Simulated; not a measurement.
# One crystal, many levels of theory: Ti2CO2/Ti2CO2 (MXene bilayer), part 2 of 2

Wanted: a ladder of band gaps for Ti2CO2/Ti2CO2 (MXene bilayer), from density functionals to G0W0.

Density functionals, hybrids and G0W0, plane waves, PAW. Known limits of the many-body steps: finite bands, screening cutoff and k mesh; no spin-orbit coupling in G0W0; screening cutoff under 40 eV in some runs.

So far. Step 4 (HSE06 on the 6×6×1 mesh): Over mesh and listed points the gap is 0.982 eV, from k = Γ to k = (0.500, 0.000, 0.000). The least direct gap found is 1.514 eV, at k = Γ. HSE06 against PBEsol: 0.982 − 0.209 = +0.773 eV. The runs also differ in mesh (9×9×1 and 6×6×1) and occupations, so how much of this comes from the functional alone is not known. The program's warnings for this run: metallic iterate.

In doubt: masses and optical values from hybrid runs of this build are listed as unsure, which bears on the screening that GW takes from such a start.

## Step 6: G0W0@HSE06, 6×6×1 mesh, 153 empty bands, screening to 33 eV, PAW set soft_1 files

This step: G0W0 on HSE06, plane waves, PAW; PAW set soft_1.

Contents of input.yaml:

```yaml
crystal:
  lattice:
    - [2.9826688811, 0.0, 0.0]
    - [-1.4913344405, 2.5830670221, 0.0]
    - [0.0, 0.0, 46.4]
  atoms:
    - { symbol: C, position: [0.0, 0.0, 0.4225925787] }
    - { symbol: Ti, position: [0.3333333333, 0.6666666667, 0.4504337059] }
    - { symbol: Ti, position: [0.6666666667, 0.3333333333, 0.394745721] }
    - { symbol: O, position: [0.6666666667, 0.3333333333, 0.469926986] }
    - { symbol: O, position: [0.3333333333, 0.6666666667, 0.375140669] }
    - { symbol: C, position: [0.3333333333, 0.6666666667, 0.5774074213] }
    - { symbol: Ti, position: [0.6666666667, 0.3333333333, 0.605254279] }
    - { symbol: Ti, position: [0.0, 0.0, 0.5495662941] }
    - { symbol: O, position: [0.0, 0.0, 0.624859331] }
    - { symbol: O, position: [0.6666666667, 0.3333333333, 0.530073014] }
  periodic: [true, true, false]
kpoints:
  mp_grid: { grid: [6, 6, 1] }
hamiltonian:
  xc: hse06
  pseudopotentials: { kind: paw, paw: { folder: soft_1 } }
scf:
  occupations: { method: fixed }
gw:
  n_empty_bands: 153
  ecut_chi: 33
  qp_bands: [v3, c3]
  qp_kpoints: band_edges
  screening: { model: contour_deformation }
```

Run with:

```sh
$ dft run input.yaml --threads 4 --pin off --max-ram 17510MiB --backend cpu --events-out ev --progress --plain --runs-dir out
```

Numbers of over 12 decimals in the logs are rounded to 6 here.

Log:

```text
[...]
Crystal: 10 atoms, lattice volume = 357.486 Å³
Basis set: ecut = 420 eV, 6815 PW (Γ)
Bands: 50, of which v1, the nominal top of the filled ones, is band 40 counted from 1 (39 counted from 0)
Symmetry: 12 space group operations
[...]
k-points: 7 of 36
[...]
SCF iter  12: F=-12780.625154 eV  HF=-12780.625156 eV  |F-HF|=1.15e-6  |Δ(HF+E_count)|=   1.71e-5  Δρ=2.85e-5  dr2=2.73e-6  ethr=1.43e-7  ⟨swp⟩=3.0  Hψ=798  notcnv=0
[...]
2    43     -3.5126   -13.4529    -6.1006   -20.7593  0.7061    -2.1977    -2.3068  root ?
[...]
6    40     -9.5812   -23.0955     3.7172   -20.2067  0.7216    -8.7734    -8.7528  root
     6    41     -4.1390   -13.2406    -5.6587   -20.0472  0.7185    -2.8980    -2.9912  root
     6    42     -4.1390   -13.2406    -5.6587   -20.0472  0.7185    -2.8980    -2.9912  root
     6    43     -3.6068   -12.7180    -6.1929   -20.0349  0.7077    -2.3955    -2.4827  root
[key lines of the parts left out:]
Free energy (F): -12778.350286 eV
Fermi energy:    -6.330669 eV
```

Elapsed: 5.9 min, on 4 threads of Arm Neoverse V1, shared host; peak memory 8.8 GiB; 22 min of CPU time.

This step gave:

```
bands summed                                    : 193
plane waves in the screening matrix             : 193
G0W0 gap over the corrected points              : 1.066 eV
k of the valence top                            : 0, 0, 0
k of the conduction bottom                      : 0, -0.5, 0
starting gap on the mesh                        : 0.9824 eV
Z at the valence top                            : 0.7535
Z at the conduction bottom                      : 0.7394
least direct G0W0 gap over the corrected points : 1.819 eV
```

Over 5 of 7 irreducible mesh points the G0W0 gap is 1.066 eV, from k = Γ to k = (0.000, -0.500, 0.000). The HSE06 gap of this run on the mesh is 0.982 eV. The two states that bound the G0W0 gap lie that far apart at the start, so the correction of the gap is 1.066 − 0.982 = +0.084 eV. G0W0@HSE06 against G0W0@PBEsol with 371 bands: 1.066 − 0.984 = +0.082 eV. The runs also differ in empty bands (331 and 153) and screening cutoff (eV) (55.0 and 33), so how much of this comes from the start alone is not known. The program doubts an edge level of G0W0@PBEsol with 371 bands (6×6×1, soft_1 PAW). The program's warnings for this run: metallic iterate. The program marks 2 of the 30 corrected levels as in doubt (Σc rises, energies apart), neither edge state among them.

## Step 7: All levels together

Each gap is the least one over the points named; times are wall times on shared hosts, not benchmarks. A G0W0 time includes the run's own self-consistent start. Runs with listed points see these and the mesh alone, so an edge that moves elsewhere is missed. Rows marked * are further runs, not shown as steps, whose inputs differ from the G0W0 step on the same start in the columns given; solver thresholds can differ too. Rows marked ? have an edge level that the program doubts. Symmetry makes (0.500, 0.000, 0.000) and (0.000, -0.500, 0.000) one point.

```csv
level,mesh,"files, cutoff","bands summed, screening",points,gap (eV),valence top,conduction bottom,least direct gap (eV),time
PBEsol,9×9×1,"soft_1 PAW, 420 eV",-,mesh and path,0.209,Γ,"(0.500, 0.000, 0.000)",0.630,11 s
PBEsol+SOC,9×9×1,"soft_1 PAW, 420 eV",-,mesh and listed points,0.201,Γ,"(0.500, 0.000, 0.000)",0.621,78 s
HSE06,6×6×1,"soft_1 PAW, 420 eV",-,mesh and listed points,0.982,Γ,"(0.500, 0.000, 0.000)",1.514,2.5 min
G0W0@PBEsol*?,6×6×1,"soft_1 PAW, 420 eV","173, 30 eV",5 of 7 irreducible mesh points,0.943,Γ,"(0.000, -0.500, 0.000)",1.700,60 s
G0W0@PBEsol?,6×6×1,"soft_1 PAW, 420 eV","371, 55 eV",5 of 7 irreducible mesh points,0.984,Γ,"(0.000, -0.500, 0.000)",1.543,2.8 min
G0W0@HSE06,6×6×1,"soft_1 PAW, 420 eV","193, 33 eV",5 of 7 irreducible mesh points,1.066,Γ,"(0.000, -0.500, 0.000)",1.819,5.9 min
```

## Step 8: Summary of results

```yaml
pbesol_over_mesh_and_path: 0.209 eV
pbesol_soc_over_mesh_and_listed_points: 0.201 eV
hse06_over_mesh_and_listed_points: 0.982 eV
g0w0_pbesol_371_bands_6x6x1_over_5_of_7_irreducible_mesh_points: 0.984 eV
g0w0_hse06_over_5_of_7_irreducible_mesh_points: 1.066 eV
known_limits: finite bands, screening cutoff and k mesh; no spin-orbit coupling in G0W0; screening cutoff under 40 eV in some runs
```

The rows run from 0.201 eV (PBEsol+SOC) to 1.066 eV (G0W0@HSE06). They differ in mesh, bands and screening cutoff of G0W0 and the points over which the gap was sought as well as in level, so only pairs that share these are like for like. PBEsol+SOC against PBEsol: 0.201 − 0.209 = −0.008 eV, with the same mesh, set of files (read in its fully relativistic form for the spin-orbit run) and cutoff, and both edges at the same k points. The spin-orbit run sees mesh and listed points alone, so its gap is an upper bound: the coupling can move an edge off these points, and the change over the zone, its sign included where it is small, is not known. G0W0@PBEsol (371 bands, 6×6×1) moves the gap of its own start on the mesh by 0.984 − 0.196 = +0.788 eV, with other states at the edges (they lie 0.266 eV apart at the start). Both edges that PBEsol shows over mesh and path lie at k points where levels were corrected. Levels at other points were not corrected, so a lower G0W0 gap elsewhere in the zone is not ruled out. G0W0@HSE06 moves the gap of its own start on the mesh by 1.066 − 0.982 = +0.084 eV, between the same two levels. Both edges that HSE06 shows over mesh and listed points lie at k points where levels were corrected. Levels at other points were not corrected, so a lower G0W0 gap elsewhere in the zone is not ruled out. What spin-orbit coupling does to the G0W0 levels was not computed, so no sum with the G0W0 gap is formed. For G0W0@PBEsol: from 173 bands and 30 eV to 371 bands and 55 eV the gap moves by 0.984 − 0.943 = +0.041 eV; bands and screening cutoff rise together, so their parts are not told apart. Two runs can't test a law of convergence, so the limit is not known. The other G0W0 rows are shown at one basis each (193 bands), so their distance from the limit is not known here. For G0W0@PBEsol (371 bands, 6×6×1): the program marks 15 of the 30 corrected levels as in doubt (energies apart, Σc rises), among them the conduction bottom. For G0W0@HSE06: the program's warnings for this run: metallic iterate. The program marks 2 of the 30 corrected levels as in doubt (Σc rises, energies apart), neither edge state among them. The G0W0 runs are scalar-relativistic. No pair of G0W0 runs that differ in the mesh alone is shown (6×6×1 is a supercell whose nearest images lie 18 Å apart), so the error from the mesh is not known here. G0W0 is shown with one set of atomic data (soft_1 PAW), so the error from the files is not known here. A screening cutoff under 40 eV is crude: G0W0@HSE06 with 193 bands at 33 eV and G0W0@PBEsol with 173 bands at 30 eV.

[Paths, hosts, dates, memory and timing lines, banners, echoed tables and standing remarks are left out of the program output.]

[Logs are printed without paths, hosts, clocks, repeated set-up lines and the standing remarks that a program may print on its own settings, such as how far it seeks lower states.]

[Runs of the session that timed out or met a known fault of the program may be left out.]

[Cells called generated may have been cut or substituted from an entry of the Crystallography Open Database or the Materials Project.]

[Hosts, paths, dates, database ids (printed as entryN), source tags and the programs' standing remarks are cut or masked in the printed files.]
